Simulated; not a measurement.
## What other settings do to the phonons of PbS2 (model cell, started as fluorite)

Which inputs matter for the phonons of PbS2 (model cell, started as fluorite), and which break the run?

Main program and level: unnamed code; DFT PBEsol, scalar-relativistic, plane waves, PAW.

The structure was built from a prototype and need not be the compound's stable phase.

## Step 1: The starting structure

It takes space group Fm-3m (No. 225, cubic). Conventional cell: a = 6.648 Å, b = 6.648 Å, c = 6.648 Å, α = 90.00°, β = 90.00°, γ = 90.00°. Pb has 8 S at 2.88 Å nearest. Nearest to S lie 4 Pb at 2.88 Å. Farther neighbours and most contacts between anions are not listed.

## Step 2: Zone-centre response

The cell comes from relaxations at this level that are not shown. The zone centre comes first: it holds the modes that light can see, as far as symmetry allows. No field response is asked, since the mesh shows no gap.

Input file input.yaml:

```yaml
crystal:
  lattice:
    - [0.0, 3.3238060899, 3.3238060899]
    - [3.3238060899, 0.0, 3.3238060899]
    - [3.3238060899, 3.3238060899, 0.0]
  atoms:
    - { symbol: Pb, position: [0.0, 0.0, 0.0] }
    - { symbol: S, position: [0.25, 0.25, 0.25] }
    - { symbol: S, position: [0.75, 0.75, 0.75] }
kpoints:
  mp_grid: { grid: [12, 12, 12] }
hamiltonian:
  xc: pbesol
scf:
  occupations: { method: methfessel_paxton, width: 0.15 }
output:
  eigenvalues: true
phonons:
  method: dfpt
```

Run with:

```console
$ dft run input.yaml --threads 4 --pin off --max-ram 7168MiB --backend cpu --events-out ev --progress --plain --runs-dir out
```

Numbers of over 12 decimals in the logs are rounded to 6 here.

Output:

```text
zone centre: on kpoints.mp_grid the ground state, and the responses unless they are solved on pairs of k-points, stand on 163 of the mesh's 1728 k-points, reduced under 8 symmetry operations, with k and −k counted as one. Each operation leaves every solved displacement unchanged or reverses it
Engine: dft, aarch64-unknown-linux-gnu
Pseudopotentials: kind: paw
Pseudopotential: Pb, paw, valence charge 14, recommended cutoff 420 eV (normal), Pb.paw
Pseudopotential: S, paw, valence charge 6, recommended cutoff 420 eV (normal), S.paw
Functional definition: PBEsol
  exchange = pbesol_x
  correlation = pbesol_c
Crystal: 3 atoms, lattice volume = 73.441 Å³
Basis set: ecut = 420 eV, 1459 PW (Γ), exchange–correlation on 64×64×64 points (8 copies of the dense FFT grid, shifted against one another)
Bands: 17, of which v1, the nominal top of the filled ones, is band 13 counted from 1 (12 counted from 0)
Symmetry: 48 space group operations
k-points: 163 of 1728 (irreducible under 8 space group operations, time reversal used)
Non-local potential: Pb, projectors of the file, l = 0: 2, l = 1: 2, l = 2: 2, l = 3: 2
Non-local potential: S, projectors of the file, l = 0: 2, l = 1: 2, l = 2: 2
PAW form: soft (Blöchl's): semilocal exchange-correlation on the pseudo side does not see the compensation charge
PAW frozen core: Pb, regenerated for the run's functional, and the local potential with it (the file was generated under x = pbe(κ = 0.804, μ = 0.219515), c = pbe(β = 0.066725))
PAW frozen core: S, regenerated for the run's functional, and the local potential with it (the file was generated under x = pbe(κ = 0.804, μ = 0.219515), c = pbe(β = 0.066725))
PAW one-centre angular grid: Pb, 590 points (default); XC on 64 Gauss nodes
PAW one-centre angular grid: S, 110 points (default); XC on 64 Gauss nodes
Initial density: superposition of atomic densities (neutral atoms: chi_scale 0, normalization atom), corrected by the library's trained network
Initial wavefunctions: pseudopotential atomic-orbital guess
Functional: x = pbesol(κ = 0.804, μ = 0.123457), c = pbesol(β = 0.046)
SCF iter   1: F=—  HF=-13523.961362 eV  |F-HF|=—  |Δ(HF+E_count)|=         —  Δρ=5.94e-3  dr2=3.68e-2  ethr=1.77e-3  ⟨swp⟩=6.9  Hψ=15420  notcnv=0
preconditioner: auto → LDOS  [metal: Δε(μ)=0.009 eV  Ē_g=13.017 eV  σ=0.150 eV  W_gap=0.05  n_scr=14 (ndim 8)  ℏωp=22.1 eV  f_vac=0.047  D(μ)=4.28/eV (n_scr^D=50)  β→1.0]
SCF iter   2: F=—  HF=-13523.950726 eV  |F-HF|=—  |Δ(HF+E_count)|=   1.06e-2  S|Δr|=    0.00e0  Δρ=2.08e-3  dr2=6.00e-3  ethr=1.41e-4  ⟨swp⟩=2.0  Hψ=5202  notcnv=0
SCF iter   3: F=—  HF=-13523.949345 eV  |F-HF|=—  |Δ(HF+E_count)|=   1.38e-3  S|Δr|=    0.00e0  Δρ=9.64e-4  dr2=4.08e-4  ethr=2.31e-5  ⟨swp⟩=2.0  Hψ=4703  notcnv=0
SCF iter   4: F=—  HF=-13523.949243 eV  |F-HF|=—  |Δ(HF+E_count)|=   1.02e-4  S|Δr|=    0.00e0  Δρ=1.40e-4  dr2=1.82e-5  ethr=1.57e-6  ⟨swp⟩=2.0  Hψ=4327  notcnv=0
SCF iter   5: F=—  HF=-13523.949236 eV  |F-HF|=—  |Δ(HF+E_count)|=   7.15e-6  S|Δr|=    0.00e0  Δρ=2.51e-5  dr2=3.30e-7  ethr=7.00e-8  ⟨swp⟩=2.0  Hψ=4812  notcnv=0
SCF iter   6: F=—  HF=-13523.949236 eV  |F-HF|=—  |Δ(HF+E_count)|=   9.80e-8  S|Δr|=    0.00e0  Δρ=3.30e-6  dr2=1.16e-8  ethr=1.27e-9  ⟨swp⟩=2.1  Hψ=3881  notcnv=0
SCF iter   7: F=—  HF=-13523.949236 eV  |F-HF|=—  |Δ(HF+E_count)|=  2.98e-10  S|Δr|=    0.00e0  Δρ=4.02e-7  dr2=2.15e-10  ethr=4.48e-11  ⟨swp⟩=2.1  Hψ=4737  notcnv=0
SCF iter   8: F=-13523.949236 eV  HF=-13523.949236 eV  |F-HF|=1.82e-12  |Δ(HF+E_count)|=  6.73e-11  S|Δr|=    0.00e0  Δρ=7.80e-8  dr2=6.99e-12  ethr=1.00e-12  ⟨swp⟩=7.6  Hψ=16777  notcnv=0
SCF 1 converged in 8 iterations: F = -13523.949236 eV  dr2 = 6.99e-12
  greatest PAW one-centre occupation: 0.981 electrons in one spin orbital (limit 2), on the Pb atom at site 0 (counted from 0), in its partial waves of l = 2
DFPT response loops at Γ: preconditioner auto → Kerker (q_TF=auto, 2.295 Å⁻¹) (partly filled bands, converged f_vac=0.045); β = 1.00, the filter's whole step (`scf.mixing.beta` (0.50) is not read by the response loops under this deck's `scf.mixing.preconditioner`; to damp them name `kerker` or `kerker_dos`, under which they read `scf.mixing.beta`, and type it under 1.00, their step now; both keys bind the ground state too); Broyden in place of MSR1
SCF converged after 8 iterations
Stability not checked: this state was not tested for a lower state beside it, because cold or Methfessel-Paxton smearing, or corrected tetrahedra, fill the levels in a way that the test cannot read (fill_not_monotonic; see scf.lower_state_search)
Free energy (F): -13523.949236 eV
Harris-Foulkes:  -13523.949236 eV  (|F-HF|=1.82e-12)
Internal energy: -13523.948681 eV  (E = F + TS)
E sigma→0 (E₀):  -13523.949097 eV
Entropy (-TS):   -0.000554 eV (-0.185 meV/atom)
Fermi energy:    6.623675 eV
--- Per-component energies (eV) ---
  E_band       = -70.461724
  E_kinetic    = 498.304401
  E_local      = -1455.741575  (includes V_loc(G=0)·N_el)
  E_nonlocal   = 411.175230
  E_hartree    = 563.134599
  E_xc         = -408.660018
  E_vxc        = -304.092527  (∫ρ·V_xc dr)
  E_paw        = -11424.721982  (= ΣΔE_a)
  E_vpaw       = -346.376458  (= ΣTr[D̂ρ^β])
  E_aug_tail   = 0.000048  (compensation charges beyond the density's cutoff)
  E_ewald      = -1707.625400
  E_core_change = 0.186015  (= ΣΔE_core)
  E_smearing   = -0.000554  (= −TS)
  E_closure    = 0.000000  (closes the sum)
  Σ components = -13523.949236   (vs F -13523.949236, Δ=0.00e0)
--- Band table (eV; the first three rows and the last of 163) ---
  k-point 0: bands = [... 9 lower, 4.2991, 4.2991, 5.4891, 5.4891, 5.4891, 9.2650, 9.2650, 9.2650]
  k-point 1: bands = [... 9 lower, 4.2580, 4.2580, 5.4611, 5.4611, 5.8731, 9.3473, 9.3722, 9.3722]
  k-point 2: bands = [... 9 lower, 4.1557, 4.1557, 5.3776, 5.3776, 6.4880, 9.6849, 9.6849, 9.7027]
  k-point 162: bands = [... 9 lower, 4.2112, 4.2112, 6.3145, 6.9101, 7.0378, 11.1566, 12.0477, 12.0477]
--- Phonons (Γ-DFPT): 2 representative perturbations + reference, on 163 of 1728 k-points (Σ response iterations 6) ---
  k mesh reduced under 8 symmetry operations, with k and −k counted as one. Each operation leaves every solved displacement unchanged or reverses it
  ASR residual: 5.878e-5 → 0.000e0 eV/Å²; symmetrization residual: 7.726e-6 eV/Å²
  ASR residual per site (eV/Å²): 4.45e-5 5.88e-5 5.88e-5
  Γ frequencies (cm⁻¹): 0.00 0.00 0.00 108.60 108.60 108.60 116.58 116.58 116.58
  non-analytic LO–TO correction: not included (Born effective charges unavailable; polar crystals: no LO–TO splitting at Γ)
```

Run time: 21 s. Hardware: 4 threads of Arm Neoverse V1, shared host; peak memory 0.91 GiB.

In the SCF lines HF is the Harris–Foulkes energy and dr2 the Hartree energy of the density residual, in eV; the loop may stop once dr2 is under the threshold and the program's other checks hold. Hψ counts applications of the Hamiltonian.

Numbers from this step:

| Item | Value |
| --- | --- |
| volume per atom | 24.48 Å³ |
| gap on the k-mesh | 0 eV |
| sum-rule residual before enforcement | 5.88e-5 eV/Å² |
| point group | m-3m |
| highest optical mode at the zone centre (no LO-TO term) | 116.6 cm⁻¹ |
| lowest optical zone-centre mode | 108.6 cm⁻¹ |

Patterns of degenerate modes are one choice out of their space. The modes at Γ (shares of kinetic energy by element, %):

| mode | frequency (cm⁻¹) | symmetry | Pb % | S % |
| --- | --- | --- | --- | --- |
| 1 | 0.0 | acoustic | 76 | 24 |
| 2 | 0.0 | acoustic | 76 | 24 |
| 3 | 0.0 | acoustic | 76 | 24 |
| 4 | 108.6 | T2g | 0 | 100 |
| 5 | 108.6 | T2g | 0 | 100 |
| 6 | 108.6 | T2g | 0 | 100 |
| 7 | 116.6 | T1u | 24 | 76 |
| 8 | 116.6 | T1u | 24 | 76 |
| 9 | 116.6 | T1u | 24 | 76 |

Displacements in mode 5 (108.6 cm⁻¹), the largest set to 1:
```
Pb1  0.00  0.00  0.00
S2   0.23 -1.00  0.43
S3  -0.23  1.00 -0.43
```

Displacements in mode 9 (116.6 cm⁻¹), the largest set to 1:
```
Pb1  0.00  0.03 -0.31
S2   0.00 -0.10  1.00
S3   0.00 -0.10  1.00
```

Before it was imposed, the acoustic sum rule was missed by 5.9e-5 eV/Å². Small misses are needed for a sound result but don't prove that mesh and cutoff are converged. The lowest optical mode is real, 109 cm⁻¹.

## Step 3: Response at finite wavevector

Stability and thermal properties need the whole zone. Linear response on a 4×4×4 q mesh gives force constants as far as a supercell of that size would.

input.yaml, as its differences from that of step 2:

```diff
@@ -19 +19,8 @@
   method: dfpt
+  qmesh: [4, 4, 4]
+  temperatures: { t_max: 1000, t_step: 50 }
+  qpath:
+    path:
+      - [[0.0, 0.0, 0.0], [0.5, 0.0, 0.5], [0.625, 0.25, 0.625]]
+      - [[0.375, 0.375, 0.75], [0.0, 0.0, 0.0], [0.5, 0.5, 0.5], [0.5, 0.25, 0.75], [0.5, 0.0, 0.5]]
+    npoints: 10
```

Output:

```text
Warning: phonons: the dynamical matrix that this run interpolates holds no multipole term above the dipole-dipole one, and a site of this crystal is no centre of inversion, so its interpolated transverse optical and acoustic branches and sound speeds can stay off near Gamma, and the density of states and the thermodynamics with them. What a run solves at a wave vector of phonons.qpoints, Gamma apart, where the deck admits one, is free of this, and under fd what a larger phonons.supercell samples
[...]
Crystal: 3 atoms, lattice volume = 73.441 Å³
Basis set: ecut = 420 eV, 1459 PW (Γ), exchange–correlation on 64×64×64 points (8 copies of the dense FFT grid, shifted against one another)
Bands: 17, of which v1, the nominal top of the filled ones, is band 13 counted from 1 (12 counted from 0)
Symmetry: 48 space group operations
k-points: 72 of 1728
[...]
SCF iter   1: F=—  HF=-13523.961316 eV  |F-HF|=—  |Δ(HF+E_count)|=         —  Δρ=5.95e-3  dr2=3.68e-2  ethr=1.77e-3  ⟨swp⟩=7.0  Hψ=6801  notcnv=0
[...]
SCF iter   8: F=-13523.949236 eV  HF=-13523.949236 eV  |F-HF|=3.64e-12  |Δ(HF+E_count)|=  7.09e-11  S|Δr|=    0.00e0  Δρ=8.05e-8  dr2=7.09e-12  ethr=1.00e-12  ⟨swp⟩=7.5  Hψ=7406  notcnv=0
SCF 1 converged in 8 iterations: F = -13523.949236 eV  dr2 = 7.09e-12
[...]
iter 1 solved again at ethr=5.94e-7 eV; its pass at ethr=3.10e-3 eV (dr2=1.54e-4 eV) is discarded
SCF iter   1: F=—  HF=-13523.949236 eV  |F-HF|=—  |Δ(HF+E_count)|=         —  Δρ=1.64e-6  dr2=9.16e-10  ethr=5.94e-7  ⟨swp⟩=3.4  Hψ=10023  notcnv=0
eigensolver tolerance schedule: the retry pair's looser diagonalisation over-reported the residual by 168566.59 of it (diagonalisation noise at an unbounded share of the residual, at the tolerance the schedule requests for it); recorded, not acted on — ethr = c·dr2/N_el stays at c = 1.0e-1
[...]
SCF iter   2: F=—  HF=-13523.949236 eV  |F-HF|=—  |Δ(HF+E_count)|=   5.71e-8  S|Δr|=    0.00e0  Δρ=2.19e-6  dr2=1.98e-9  ethr=3.52e-12  ⟨swp⟩=3.7  Hψ=3698  notcnv=0
[...]
SCF iter   6: F=-13523.949236 eV  HF=-13523.949236 eV  |F-HF|=1.82e-12  |Δ(HF+E_count)|=  1.09e-11  S|Δr|=    0.00e0  Δρ=7.72e-8  dr2=1.96e-12  ethr=1.00e-12  ⟨swp⟩=1.4  Hψ=3165  notcnv=0
SCF 2 converged in 6 iterations: F = -13523.949236 eV  dr2 = 1.96e-12
phonons: the bands overlap, so this run is a metal and interpolates without the dipole-dipole term. If the crystal is really an insulator or semiconductor, its LO-TO splitting is missing
NSCF: frozen V_eff on 72 k-points
[...]
DFPT response loops at q = (0, 0, 0) (fractional): preconditioner auto → Kerker (q_TF=auto, 2.295 Å⁻¹) (partly filled bands, converged f_vac=0.045); β = 1.00, the filter's whole step (`scf.mixing.beta` (0.50) is not read by the response loops under this deck's `scf.mixing.preconditioner`; to damp them name `kerker` or `kerker_dos`, under which they read `scf.mixing.beta`, and type it under 1.00, their step now; both keys bind the ground state too); Broyden in place of MSR1
[...]
SCF converged after 8 iterations
[...]
Free energy (F): -13523.949236 eV
[...]
Internal energy: -13523.948681 eV  (E = F + TS)
E sigma→0 (E₀):  -13523.949097 eV
Entropy (-TS):   -0.000554 eV (-0.185 meV/atom)
Fermi energy:    6.623675 eV
[...]
--- Band table (eV; the first three rows and the last of 72) ---
  k-point 0: bands = [... 9 lower, 4.2991, 4.2991, 5.4891, 5.4891, 5.4891, 9.2650, 9.2650, 9.2650]
  k-point 1: bands = [... 9 lower, 4.2580, 4.2580, 5.4611, 5.4611, 5.8731, 9.3473, 9.3722, 9.3722]
  k-point 2: bands = [... 9 lower, 4.1557, 4.1557, 5.3776, 5.3776, 6.4880, 9.6849, 9.6849, 9.7027]
  k-point 71: bands = [... 9 lower, 4.2112, 4.2112, 6.3145, 6.9101, 7.0378, 11.1566, 12.0477, 12.0477]
--- Phonons (Γ-DFPT): 2 representative perturbations + reference (Σ response iterations 6) ---
  ASR residual: 6.092e-5 → 0.000e0 eV/Å²; symmetrization residual: 6.831e-6 eV/Å²
  ASR residual per site (eV/Å²): 4.24e-5 6.09e-5 6.09e-5
  Γ frequencies (cm⁻¹): 0.00 0.00 0.00 108.60 108.60 108.60 116.58 116.58 116.58
--- Phonons (arbitrary-q DFPT): 8 irreducible q on the 4×4×4 mesh ---
  q = [0.0000, 0.0000, 0.0000] (star 1, of the zone-centre solve; hermiticity 5.58e-6, symmetrization 6.43e-12): -0.00 -0.00 0.00 108.60 108.60 108.60 116.58 116.58 116.58
  q = [0.0000, 0.0000, 0.2500] (star 8, 2 solved perturbations on 936 of 1728 k-point pairs; hermiticity 2.94e-6, symmetrization 3.43e-7): -63.23 -63.23 -40.57 44.26 89.03 89.03 101.76 108.93 108.93
[...]
q = [0.0000, 0.2500, 0.2500] (star 6, 4 solved perturbations in 1608 linear systems a pass and spin channel, the states on 510 of 1728 k-point pairs; hermiticity 1.15e-6, symmetrization 7.22e-9): -84.95 -36.25 -36.25 28.79 75.38 75.38 91.50 129.37 129.37
[...]
sum rule: each row above includes the acoustic sum rule's correction from the zone centre's row sums; it moved no ω² by more than (0.72 cm⁻¹)²
  mesh force constants: q→R imaginary residual 5.87e-18; ASR residual 6.092e-5 → 0.000e0 eV/Å²; symmetrization residual 1.776e-15 eV/Å²
  interpolated dispersion: 62 rows × 9 modes
  density of states and harmonic sums: on the 16×16×16 q-mesh, interpolated from the force constants of a 4×4×4 supercell (no non-analytic term)
  largest difference from the sums on the solved wave vectors: F 9.04e-2 eV, S 1.05e-4 and C_V 1.63e-5 eV/K
  zero-point energy: 0.026419 eV/cell   skipped modes (ω ≤ 0): 576, of them read as no rigid motion or as one in doubt: 573 (4.071e0 modes/cell left out, lowest -217.12 cm⁻¹)   left out of the sums: 4.52e-1 of the cell's modes: C_V's classical limit lies that fraction below 3 k_B per atom; for a crystal, a wire or a layer, F and S can be off by more, and a phonons.interpolated_qmesh denser along its periods is the remedy for the sampling
```

Wall time 10 min (4 threads); peak memory 4 GiB; 41 min of CPU time.

Numbers from this step:

```
sum-rule residual before enforcement                    : 6.09e-5 eV/Å²
lowest frequency on the path                            : -217.1 cm⁻¹
highest frequency on the path or at a solved wavevector : 129.4 cm⁻¹
lowest mode on the q mesh (acoustic modes at Γ apart)   : -217.1 cm⁻¹
```

Frequencies (cm⁻¹) solved at each irreducible wavevector; negative means imaginary. Frequencies by wavevector, by row:

| q in reciprocal lattice units | star | mode 1 | mode 2 | mode 3 | mode 4 | mode 5 | mode 6 | mode 7 | mode 8 | mode 9 |
| --- | --- | --- | --- | --- | --- | --- | --- | --- | --- | --- |
| 0 0 0 | 1 | 0 | 0 | 0 | 108.6 | 108.6 | 108.6 | 116.6 | 116.6 | 116.6 |
| 0 0 0.25 | 8 | -63.2 | -63.2 | -40.6 | 44.3 | 89 | 89 | 101.8 | 108.9 | 108.9 |
| 0 0 -0.5 | 4 | -140.3 | -86.2 | -80.2 | -80.2 | 74.5 | 74.5 | 80.2 | 99.3 | 99.3 |
| 0 0.25 0.25 | 6 | -85 | -36.2 | -36.2 | 28.8 | 75.4 | 75.4 | 91.5 | 129.4 | 129.4 |
| 0 0.25 -0.5 | 24 | -150.6 | -90.5 | -84.2 | -34.2 | 7.6 | 32.9 | 87 | 115.5 | 121.7 |
| 0 0.25 -0.25 | 12 | -94.9 | -64.1 | -44.1 | -38.6 | 29.5 | 46.2 | 100.1 | 109.7 | 122.2 |
| 0 -0.5 -0.5 | 3 | -217.1 | -75.3 | -75.3 | -59.7 | -59.7 | 62.9 | 80.9 | 116.3 | 116.3 |
| 0.25 -0.5 -0.25 | 6 | -160 | -111.9 | -63.9 | -49.7 | -49.7 | 70.5 | 96.1 | 96.1 | 112.5 |

Symmetry leaves 8 wavevectors to solve. The lowest mode among them, the acoustic zeros apart, lies at q = (0, -0.5, -0.5) and is imaginary, 217.1i cm⁻¹, so the energy falls along it.

[end of part 1 of 2]

[Logs are printed without paths, hosts, clocks, repeated set-up lines and the standing remarks that a program may print on its own settings, such as how far it seeks lower states.]

[Hosts, paths, dates, database ids (printed as entryN), source tags and the programs' standing remarks are cut or masked in the printed files.]
